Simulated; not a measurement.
# 4-layer 1T-CdI2 (AA) in a perpendicular field

What dipole does a perpendicular field induce in the 4-layer 1T-CdI2 (AA), and does the gap follow? A positive field points along +c.

Method: plane-wave DFT, PBE-D3(BJ), built-in PAW (set soft_1); PAW set soft_1.

### 1. The starting structure

The cell holds 12 atoms: 8 I and 4 Cd. Cell: a = 4.330 Å, b = 4.330 Å, c = 70.192 Å, α = 90.0°, β = 90.0°, γ = 120.0°. Regions: layer 1: 1T-CdI2, 3 atoms (2 I and 1 Cd); layer 2: 1T-CdI2, 3 atoms (2 I and 1 Cd); layer 3: 1T-CdI2, 3 atoms (2 I and 1 Cd); layer 4: 1T-CdI2, 3 atoms (2 I and 1 Cd). Vacuum lies along c.

### 2. Relaxation

The starting cell is a guess, so the in-plane lattice and the atoms are relaxed first, with the slab cut off from its images along the normal.

Contents of input.yaml:

```yaml
crystal:
  lattice:
    - [4.33, 0.0, 0.0]
    - [-2.165, 3.7498899984, 0.0]
    - [0.0, 0.0, 70.1917306347]
  atoms:
    - { symbol: I, position: [0.6666666667, 0.3333333333, 0.3604413194] }
    - { symbol: Cd, position: [0.0, 0.0, 0.3777007076] }
    - { symbol: I, position: [0.3333333333, 0.6666666667, 0.3949600958] }
    - { symbol: I, position: [0.6666666667, 0.3333333333, 0.441974181] }
    - { symbol: Cd, position: [0.0, 0.0, 0.4592335692] }
    - { symbol: I, position: [0.3333333333, 0.6666666667, 0.4764929574] }
    - { symbol: I, position: [0.6666666667, 0.3333333333, 0.5235070426] }
    - { symbol: Cd, position: [0.0, 0.0, 0.5407664308] }
    - { symbol: I, position: [0.3333333333, 0.6666666667, 0.558025819] }
    - { symbol: I, position: [0.6666666667, 0.3333333333, 0.6050399042] }
    - { symbol: Cd, position: [0.0, 0.0, 0.6222992924] }
    - { symbol: I, position: [0.3333333333, 0.6666666667, 0.6395586806] }
  periodic: [true, true, false]
kpoints:
  mp_grid: { grid: [12, 12, 1] }
hamiltonian:
  xc: pbe
  dispersion: d3bj
  pseudopotentials: { kind: paw, paw: { folder: soft_1 } }
scf:
  occupations: { method: fermi_dirac, width: 0.05 }
  convergence: { dr2_threshold: 1.0e-09 }
relax:
  f_tol: 0.004
  max_steps: 90
  cell: {}
output:
  write_potential: true
  write_density: true
  volumetric_format: npy
```

Started as:

```bash
$ dft run input.yaml --threads 4 --pin off --max-ram 12288MiB --backend cpu --events-out ev --progress --plain --runs-dir out
```

Numbers of over 12 decimals in the logs are rounded to 6 here.

Log:

```text
Warning: relax.cell: scf.convergence.dr2_threshold = 1e-9 eV is looser than the 1.37037843579e-10 eV advised for a relaxation that steers and ends on the stress (1e-10 eV for each atom of the cell: 12, times the square of relax.cell.stress_2d_tol = 0.05 N/m over 29.6 Å (the atoms' height at the walk's start and 5 Å past either face), 1.690e-2 GPa, over a crystal's default 0.05). What an SCF threshold leaves in a stress goes as its square root, and in the free energy as the threshold itself, and one threshold admits the most on a small cell: [figures from the program's tests cut] Set scf.convergence.dr2_threshold to 1.37037843579e-10 eV or tighter. [rest of the remark cut]
Engine: dft, x86_64-unknown-linux-gnu
Pseudopotentials: kind: paw
Pseudopotential: I, paw, valence charge 17, recommended cutoff 420 eV (normal), soft_1/I.paw
Pseudopotential: Cd, paw, valence charge 20, recommended cutoff 420 eV (normal), soft_1/Cd.paw
Functional definition: PBE
  parameter kappa = 0.804
  parameter beta = 0.066725
  exchange = pbe_x(kappa = kappa, mu = beta*pi^2/3)
  correlation = pbe_c(beta = beta)
Crystal: 12 atoms, lattice volume = 1139.705 Å³
Basis set: ecut = 420 eV, 22309 PW (Γ), exchange–correlation on 60×60×960 points (8 copies of the dense FFT grid, shifted against one another)
Bands: 130, of which v1, the nominal top of the filled ones, is band 108 counted from 1 (107 counted from 0)
Symmetry: 12 space group operations
Space group: P-3m1 (ITA 164), of the structure as read, at distance tolerance 1.0e-4 Å
k-points: 19 of 144
Non-local potential: I, projectors of the file, l = 0: 2, l = 1: 2, l = 2: 2, l = 3: 1
Non-local potential: Cd, projectors of the file, l = 0: 3, l = 1: 2, l = 2: 2, l = 3: 1
PAW form: soft (Blöchl's): semilocal exchange-correlation on the pseudo side does not see the compensation charge
PAW one-centre angular grid: I, 590 points (default); XC on 64 Gauss nodes
PAW one-centre angular grid: Cd, 590 points (default); XC on 64 Gauss nodes
Initial density: superposition of atomic densities (neutral atoms: chi_scale 0, normalization atom)
Initial wavefunctions: pseudopotential atomic-orbital guess
Functional: x = pbe(κ = 0.804, μ = 0.219515), c = pbe(β = 0.066725)
iter 1 solved again at ethr=1.86e-3 eV; its pass at ethr=3.10e-3 eV (dr2=4.01e0 eV) is discarded
SCF iter   1: F=—  HF=-93128.611122 eV  |F-HF|=—  |Δ(HF+E_count)|=         —  Δρ=1.27e-2  dr2=4.03e0  ethr=1.86e-3  ⟨swp⟩=6.1  Hψ=19667  notcnv=0  defer=1
preconditioner: auto → Resta (q_TF=auto, 2.068 Å⁻¹)  ε∞=1.9  [insulator: Δε(μ)=2.652 eV  Ē_g=11.547 eV  σ=0.050 eV  W_gap=1.00  n_scr=208 (ndim 8)  ℏωp=11.2 eV  f_vac=0.673  D(μ)=0.00/eV (n_scr^D=0)  ε∞_Penn≈1.9  vacuum switching on, ρ_ref=9.7e-3 e/Å³]
SCF iter   2: F=—  HF=-93127.369988 eV  |F-HF|=—  |Δ(HF+E_count)|=    1.24e0  Δρ=6.12e-3  dr2=3.71e-1  ethr=1.86e-3  ⟨swp⟩=5.4  Hψ=5682  notcnv=0  defer=45
SCF iter   3: F=—  HF=-93127.275467 eV  |F-HF|=—  |Δ(HF+E_count)|=   9.45e-2  Δρ=1.95e-3  dr2=4.04e-2  ethr=1.72e-4  ⟨swp⟩=3.1  Hψ=5012  notcnv=0  defer=312
SCF iter   4: F=—  HF=-93127.273483 eV  |F-HF|=—  |Δ(HF+E_count)|=   1.98e-3  Δρ=6.14e-4  dr2=3.25e-3  ethr=1.87e-5  ⟨swp⟩=2.9  Hψ=4343  notcnv=0  defer=312
SCF iter   5: F=—  HF=-93127.274737 eV  |F-HF|=—  |Δ(HF+E_count)|=   1.25e-3  Δρ=1.68e-4  dr2=2.28e-3  ethr=1.50e-6  ⟨swp⟩=3.5  Hψ=4503  notcnv=0  defer=312
SCF iter   6: F=—  HF=-93127.274465 eV  |F-HF|=—  |Δ(HF+E_count)|=   2.72e-4  Δρ=6.95e-5  dr2=1.21e-4  ethr=1.06e-6  ⟨swp⟩=2.9  Hψ=3558  notcnv=0  defer=312
SCF iter   7: F=—  HF=-93127.274492 eV  |F-HF|=—  |Δ(HF+E_count)|=   2.71e-5  Δρ=2.14e-5  dr2=8.10e-6  ethr=5.61e-8  ⟨swp⟩=3.2  Hψ=3989  notcnv=0  defer=312
SCF iter   8: F=—  HF=-93127.274857 eV  |F-HF|=—  |Δ(HF+E_count)|=   3.64e-4  Δρ=8.38e-6  dr2=3.61e-6  ethr=3.75e-9  ⟨swp⟩=4.1  Hψ=4701  notcnv=0  defer=321
SCF iter   9: F=—  HF=-93127.274857 eV  |F-HF|=—  |Δ(HF+E_count)|=   2.58e-7  Δρ=3.64e-6  dr2=2.72e-7  ethr=1.67e-9  ⟨swp⟩=2.9  Hψ=3553  notcnv=0  defer=321
SCF iter  10: F=—  HF=-93127.274857 eV  |F-HF|=—  |Δ(HF+E_count)|=   1.27e-7  Δρ=1.15e-6  dr2=1.78e-8  ethr=1.26e-10  ⟨swp⟩=3.4  Hψ=3978  notcnv=0  defer=321
SCF iter  11: F=—  HF=-93127.274857 eV  |F-HF|=—  |Δ(HF+E_count)|=   2.41e-8  Δρ=3.33e-7  dr2=1.67e-9  ethr=8.23e-12  ⟨swp⟩=3.8  Hψ=4624  notcnv=0  defer=321
SCF iter  12: F=-93127.274857 eV  HF=-93127.274857 eV  |F-HF|=3.75e-9  |Δ(HF+E_count)|=   3.93e-9  Δρ=8.36e-8  dr2=7.11e-11  ethr=1.00e-12  ⟨swp⟩=11.9  Hψ=16626  notcnv=0
SCF 1 converged in 12 iterations: F = -93127.274857 eV  dr2 = 7.11e-11
  greatest PAW one-centre occupation: 1.000 electrons in one spin orbital (limit 2), on the Cd atom at site 7 (counted from 0), in its partial waves of l = 0
relax step   1: F+E_penalty+E_count = -93127.27485707 eV  Δ(F+E_penalty+E_count) = +0.000e0 eV  max|allowed force component| = 3.190e0 eV/Å  Δτ_max = 0.0000 Å  P = +31.061 N/m  Ω = 1139.705 Å³  fix = [c, alpha, beta]  reactions: c +0.000 N/m  (12 SCF iters, accepted)
Crystal: 12 atoms, lattice volume = 1175.034 Å³
Basis set: ecut = 420 eV, 23161 PW (Γ), exchange–correlation on 60×60×960 points (8 copies of the dense FFT grid, shifted against one another)
Initial density: handed on by an earlier stage of this run
Initial wavefunctions: those handed on with the density
iter 1 solved again at ethr=2.81e-5 eV; its pass at ethr=3.10e-3 eV (dr2=6.06e-2 eV) is discarded
SCF iter   1: F=—  HF=-93131.205803 eV  |F-HF|=—  |Δ(HF+E_count)|=         —  Δρ=2.74e-3  dr2=5.76e-2  ethr=2.81e-5  ⟨swp⟩=8.6  Hψ=17219  notcnv=0
preconditioner: auto → Resta (q_TF=auto, 2.057 Å⁻¹)  ε∞=1.9  [insulator: Δε(μ)=1.887 eV  Ē_g=11.575 eV  σ=0.050 eV  W_gap=1.00  n_scr=206 (ndim 8)  ℏωp=11.0 eV  f_vac=0.669  D(μ)=0.00/eV (n_scr^D=0)  ε∞_Penn≈1.9  vacuum switching on, ρ_ref=9.7e-3 e/Å³]
SCF iter   2: F=—  HF=-93131.205865 eV  |F-HF|=—  |Δ(HF+E_count)|=   6.22e-5  Δρ=1.37e-3  dr2=1.28e-2  ethr=2.66e-5  ⟨swp⟩=3.8  Hψ=3671  notcnv=0  defer=5
SCF iter   3: F=—  HF=-93131.210872 eV  |F-HF|=—  |Δ(HF+E_count)|=   5.01e-3  Δρ=3.16e-4  dr2=6.79e-3  ethr=5.93e-6  ⟨swp⟩=2.8  Hψ=4742  notcnv=0  defer=18
SCF iter   4: F=—  HF=-93131.210238 eV  |F-HF|=—  |Δ(HF+E_count)|=   6.34e-4  Δρ=1.50e-4  dr2=7.75e-4  ethr=3.14e-6  ⟨swp⟩=3.3  Hψ=3793  notcnv=0  defer=24
SCF iter   5: F=—  HF=-93131.210226 eV  |F-HF|=—  |Δ(HF+E_count)|=   1.20e-5  Δρ=5.33e-5  dr2=4.16e-5  ethr=3.59e-7  ⟨swp⟩=3.0  Hψ=3991  notcnv=0  defer=24
SCF iter   6: F=—  HF=-93131.210176 eV  |F-HF|=—  |Δ(HF+E_count)|=   4.96e-5  Δρ=2.03e-5  dr2=2.55e-5  ethr=1.92e-8  ⟨swp⟩=3.1  Hψ=4131  notcnv=0  defer=24
[...]
relax step  14: F+E_penalty+E_count = -93132.86382808 eV  Δ(F+E_penalty+E_count) = -2.486e-3 eV  max|allowed force component| = 4.494e-2 eV/Å  Δτ_max = 0.0993 Å  P = +0.005 N/m  Ω = 1092.825 Å³  energy of the carried Pulay correction = +2.432e-3 eV  fix = [c, alpha, beta]  reactions: c +0.000 N/m  (10 SCF iters, accepted)
relax step  15: F+E_penalty+E_count = -93132.86522103 eV  Δ(F+E_penalty+E_count) = -1.393e-3 eV  max|allowed force component| = 1.270e-2 eV/Å  Δτ_max = 0.0720 Å  P = +0.051 N/m  Ω = 1093.967 Å³  energy of the carried Pulay correction = +2.371e-3 eV  fix = [c, alpha, beta]  reactions: c +0.000 N/m  (10 SCF iters, accepted)
relax step  16: F+E_penalty+E_count = -93132.86537634 eV  Δ(F+E_penalty+E_count) = -1.553e-4 eV  max|allowed force component| = 1.090e-3 eV/Å  Δτ_max = 0.0190 Å  P = +0.007 N/m  Ω = 1094.212 Å³  energy of the carried Pulay correction = +2.357e-3 eV  fix = [c, alpha, beta]  reactions: c +0.000 N/m  (8 SCF iters, accepted)
Initial wavefunctions: pseudopotential atomic-orbital guess (no wavefunctions were taken with the density)
iter 1 solved again at ethr=8.53e-7 eV; its pass at ethr=3.10e-3 eV (dr2=1.84e-3 eV) is discarded
SCF iter   1: F=—  HF=-93132.863839 eV  |F-HF|=—  |Δ(HF+E_count)|=         —  Δρ=3.21e-5  dr2=2.19e-6  ethr=8.53e-7  ⟨swp⟩=8.1  Hψ=25148  notcnv=0
eigensolver tolerance schedule: the retry pair's looser diagonalisation over-reported the residual by 839.84 of it (diagonalisation noise at 0.30 of the residual, at the tolerance the schedule requests for it); recorded, not acted on — ethr = c·dr2/N_el stays at c = 1.0e-1
preconditioner: auto → Resta (q_TF=auto, 2.082 Å⁻¹)  ε∞=2.0  [insulator: Δε(μ)=2.334 eV  Ē_g=11.246 eV  σ=0.050 eV  W_gap=1.00  n_scr=208 (ndim 8)  ℏωp=11.4 eV  f_vac=0.615  D(μ)=0.00/eV (n_scr^D=0)  ε∞_Penn≈2.0  vacuum switching on, ρ_ref=9.2e-3 e/Å³]
SCF iter   2: F=—  HF=-93132.863287 eV  |F-HF|=—  |Δ(HF+E_count)|=   5.53e-4  Δρ=1.46e-5  dr2=5.67e-7  ethr=1.01e-9  ⟨swp⟩=4.3  Hψ=6711  notcnv=0
SCF iter   3: F=—  HF=-93132.863287 eV  |F-HF|=—  |Δ(HF+E_count)|=   7.84e-7  Δρ=5.00e-6  dr2=4.79e-8  ethr=2.62e-10  ⟨swp⟩=3.1  Hψ=4114  notcnv=0
SCF iter   4: F=—  HF=-93132.863287 eV  |F-HF|=—  |Δ(HF+E_count)|=   9.89e-8  Δρ=6.48e-7  dr2=4.83e-9  ethr=2.22e-11  ⟨swp⟩=3.0  Hψ=5350  notcnv=0
SCF iter   5: F=—  HF=-93132.863287 eV  |F-HF|=—  |Δ(HF+E_count)|=   1.44e-9  Δρ=2.36e-7  dr2=1.03e-9  ethr=1.00e-12  ⟨swp⟩=19.9  Hψ=20538  notcnv=0
SCF iter   6: F=-93132.863287 eV  HF=-93132.863287 eV  |F-HF|=3.46e-9  |Δ(HF+E_count)|=   1.00e-9  Δρ=1.06e-7  dr2=1.41e-10  ethr=1.00e-12  ⟨swp⟩=8.5  Hψ=11901  notcnv=0
SCF 17 converged in 6 iterations: F = -93132.863287 eV  dr2 = 1.41e-10
relax step  17: F+E_penalty+E_count = -93132.86328738 eV  Δ(F+E_penalty+E_count) = +2.089e-3 eV  max|allowed force component| = 1.136e-3 eV/Å  Δτ_max = 0.0000 Å  P = -0.001 N/m  Ω = 1094.212 Å³  fix = [c, alpha, beta]  reactions: c -0.000 N/m  stress off target by 6.93e-4 N/m on what of the cell is left free  SCF on the basis re-selected at this cell (its energy is not comparable with the rows above)  (6 SCF iters)
basis re-selected at this cell: Δ(F+E_penalty+E_count) = +2.089e-3 eV, ΔP = -0.008 N/m vs the last step (what re-selecting the basis moved, of the pressure what is left beyond the Pulay correction that the steps carried, after the strain that the cell walked since its last selection, with what the two solves' SCF thresholds leave and, on support functions, any second-order correction that the steps lacked; it is no m [...]
WARN: The output density's exchange-correlation potential varies sharply where the density is thin. Do not read a vacuum level from v_tot or v_xc, or from such a field of the output density. On a cell that repeats whose density bears no net charge and no dipole along the vacuum's axis use v_es (v_loc + v_h of the components); under efield.dipole_correction with no amplitude use v_es + v_field, which holds any externa [...]
SCF converged after 6 iterations
Free energy (F): -93132.863287 eV
Harris-Foulkes:  -93132.863287 eV  (|F-HF|=3.46e-9)
Internal energy: -93132.863287 eV  (E = F + TS)
E sigma→0 (E₀):  -93132.863287 eV
Fermi energy:    -5.043478 eV
--- Per-component energies (eV) ---
  E_band       = -7724.067790
  E_kinetic    = 3033.831048
  E_local      = -2356544.186627  (includes V_loc(G=0)·N_el)
  E_nonlocal   = 1405.011296
  E_hartree    = 1175455.137984
  E_xc         = -1488.448526
  E_vxc        = -1671.065522  (∫ρ·V_xc dr)
  E_paw        = -54667.287163  (= ΣΔE_a)
  E_vpaw       = -4857.903039  (= ΣTr[D̂ρ^β])
  E_aug_tail   = -0.018615  (compensation charges beyond the density's cutoff)
  E_ewald      = 1139676.840969
  E_disp       = -3.743655  (pairwise vdW)
  E_smearing   = -0.000000  (= −TS)
  E_closure    = 0.000000  (closes the sum)
  Σ components = -93132.863287   (vs F -93132.863287, Δ=0.00e0)
--- Forces (eV/Å), atoms counted from 1 ---
  atom   1  I     -0.00000000    -0.00000000    -0.00050159
  atom   2  Cd     0.00000000     0.00000000     0.00024208
  atom   3  I      0.00000000     0.00000000     0.00009189
  atom   4  I     -0.00000000    -0.00000000    -0.00058867
  atom   5  Cd    -0.00000000     0.00000000     0.00049688
  atom   6  I     -0.00000000     0.00000000     0.00113559
  atom   7  I     -0.00000000    -0.00000000    -0.00113559
  atom   8  Cd     0.00000000    -0.00000000    -0.00049688
  atom   9  I      0.00000000     0.00000000     0.00058867
  atom  10  I     -0.00000000    -0.00000000    -0.00009189
  atom  11  Cd     0.00000000    -0.00000000    -0.00024208
  atom  12  I      0.00000000     0.00000000     0.00050159
  max |Σ_I F_I| component: 1.85e-17 eV/Å
--- 2D stress c σ (N/m, compression-positive) ---
       -0.000693      -0.000000      -0.000000
        0.000000      -0.000693      -0.000000
       -0.000000      -0.000000      -0.000000
  P = ½ c Tr σ = -0.0007 N/m
--- Band table (eV; the first three rows and the last of 19) ---
  k-point 0: bands = [... 104 lower, -6.2792, -6.2792, -6.2557, -6.2557, -3.7118, -3.4401, -3.0754, -2.7554, ... 18 higher]
  k-point 1: bands = [... 104 lower, -6.3901, -6.3263, -6.2731, -6.2439, -3.4262, -3.2246, -2.9513, -2.7193, ... 18 higher]
  k-point 2: bands = [... 104 lower, -6.3973, -6.3614, -6.2924, -6.2506, -3.0348, -2.9609, -2.8516, -2.7459, ... 18 higher]
  k-point 18: bands = [... 104 lower, -6.7810, -6.7810, -6.5826, -6.5826, -3.5692, -3.3676, -3.1146, -2.9041, ... 18 higher]
  ° read free of the cell's end (the report's vacuum.weakly_bound_levels)
  °? not known for the slab's own: over its row's bound_up_to_ev there, or no deeper under its free states than its continued_xc_part_ev in size
--- Relaxed structure (16 steps of the walk, 15 accepted, 1 SCFs on fresh bases) ---
  F+E_penalty+E_count = -93132.86328738 eV   max|allowed force component| = 1.136e-3 eV/Å   (the final SCF, on the basis selected at the relaxed cell)
  cell:  # Å, volume = 1094.2125 Å³
    - [4.242702, 0, 0]
    - [-2.121351, 3.674288, 0]
    - [0, 0, 70.1917306347]
  atoms:
    - { symbol: I, position: [0.666667, 0.333333, 0.329269] }
    - { symbol: Cd, position: [-4.262759202725388e-17, 0, 0.354015] }
    - { symbol: I, position: [0.333333, 0.666667, 0.378680] }
    - { symbol: I, position: [0.666667, 0.333333, 0.426708] }
    - { symbol: Cd, position: [-1.417974951318697e-17, 0, 0.451355] }
    - { symbol: I, position: [0.333333, 0.666667, 0.476002] }
    - { symbol: I, position: [0.666667, 0.333333, 0.523998] }
    - { symbol: Cd, position: [1.4179749513186967e-17, 0, 0.548645] }
    - { symbol: I, position: [0.333333, 0.666667, 0.573292] }
    - { symbol: I, position: [0.666667, 0.333333, 0.621320] }
    - { symbol: Cd, position: [4.262759202725387e-17, 0, 0.645985] }
    - { symbol: I, position: [0.333333, 0.666667, 0.670731] }
```

Elapsed: 9 min, on 4 threads of Intel Xeon Platinum 8488C (Sapphire Rapids), shared host; peak memory 3.9 GiB.

Step by step:

| step | energy less that of the first step (eV) | largest force component (eV/Å) | volume (Å³) |
| --- | --- | --- | --- |
| 1 | 0.0000 | 3.1900 | 1139.70 |
| 2 | -3.9357 | 1.4307 | 1175.03 |
| 3 | -4.7840 | 0.6112 | 1176.20 |
| 4 | -4.9856 | 0.2621 | 1175.92 |
| 5 | -5.1328 | 0.1867 | 1162.93 |
| 6 | -5.2526 | 0.1321 | 1151.85 |
| 7 | -5.3570 | 0.1117 | 1140.14 |
| 8 | -5.4433 | 0.0743 | 1127.71 |
| 9 | -5.5087 | 0.0479 | 1116.86 |
| 10 | -5.5536 | 0.0362 | 1106.85 |
| 11 | -5.5768 | 0.0545 | 1102.77 |
| 12 | -5.5771 | 0.1440 | 1089.74 |
| 13 | -5.5865 | 0.0146 | 1099.52 |
| 14 | -5.5890 | 0.0449 | 1092.83 |
| 15 | -5.5904 | 0.0127 | 1093.97 |
| 16 | -5.5905 | 0.0011 | 1094.21 |
| 17* | -5.5884 | 0.0011 | 1094.21 |

Relaxation steps marked * repeat the geometry before them on a plane-wave basis chosen anew for their cell, so energy and pressure can jump there. Relaxation step 12 was tried and not accepted.

Forces are held to the 12 operations that the run works with; a distortion that breaks them can't arise in this run.

| cell as run | before | after | change |
| --- | --- | --- | --- |
| a (Å) | 4.330 | 4.243 | -2.0 % |
| b (Å) | 4.330 | 4.243 | -2.0 % |

The atoms that moved most (Å, along periodic axes as changes of fractional coordinates times the final cell, across vacuum about the mean position):

| atom | dx | dy | dz | length |
| --- | --- | --- | --- | --- |
| I12 | 0.000 | 0.000 | 2.188 | 2.188 |
| I1 | 0.000 | 0.000 | -2.188 | 2.188 |
| Cd11 | 0.000 | 0.000 | 1.663 | 1.663 |
| Cd2 | 0.000 | 0.000 | -1.663 | 1.663 |
| I3 | 0.000 | 0.000 | -1.143 | 1.143 |
| I10 | 0.000 | 0.000 | 1.143 | 1.143 |
| I4 | 0.000 | 0.000 | -1.072 | 1.072 |
| I9 | 0.000 | 0.000 | 1.072 | 1.072 |

This step gave:

* gap on the k-mesh: 2.334 eV

The lattice constant a goes from 4.330 to 4.243 Å.

(Part 1 of 3 ends here.)

[Logs are printed without paths, hosts, clocks, repeated set-up lines and the standing remarks that a program may print on its own settings, such as how far it seeks lower states.]

[Hosts, paths, dates, database ids (printed as entryN), source tags and the programs' standing remarks are cut or masked in the printed files.]

[Maps of the electrostatic potential energy from the program leave out the sawtooth potential of an applied field or a dipole correction, so their vacuum need not be flat; planar profiles and work functions include it.]
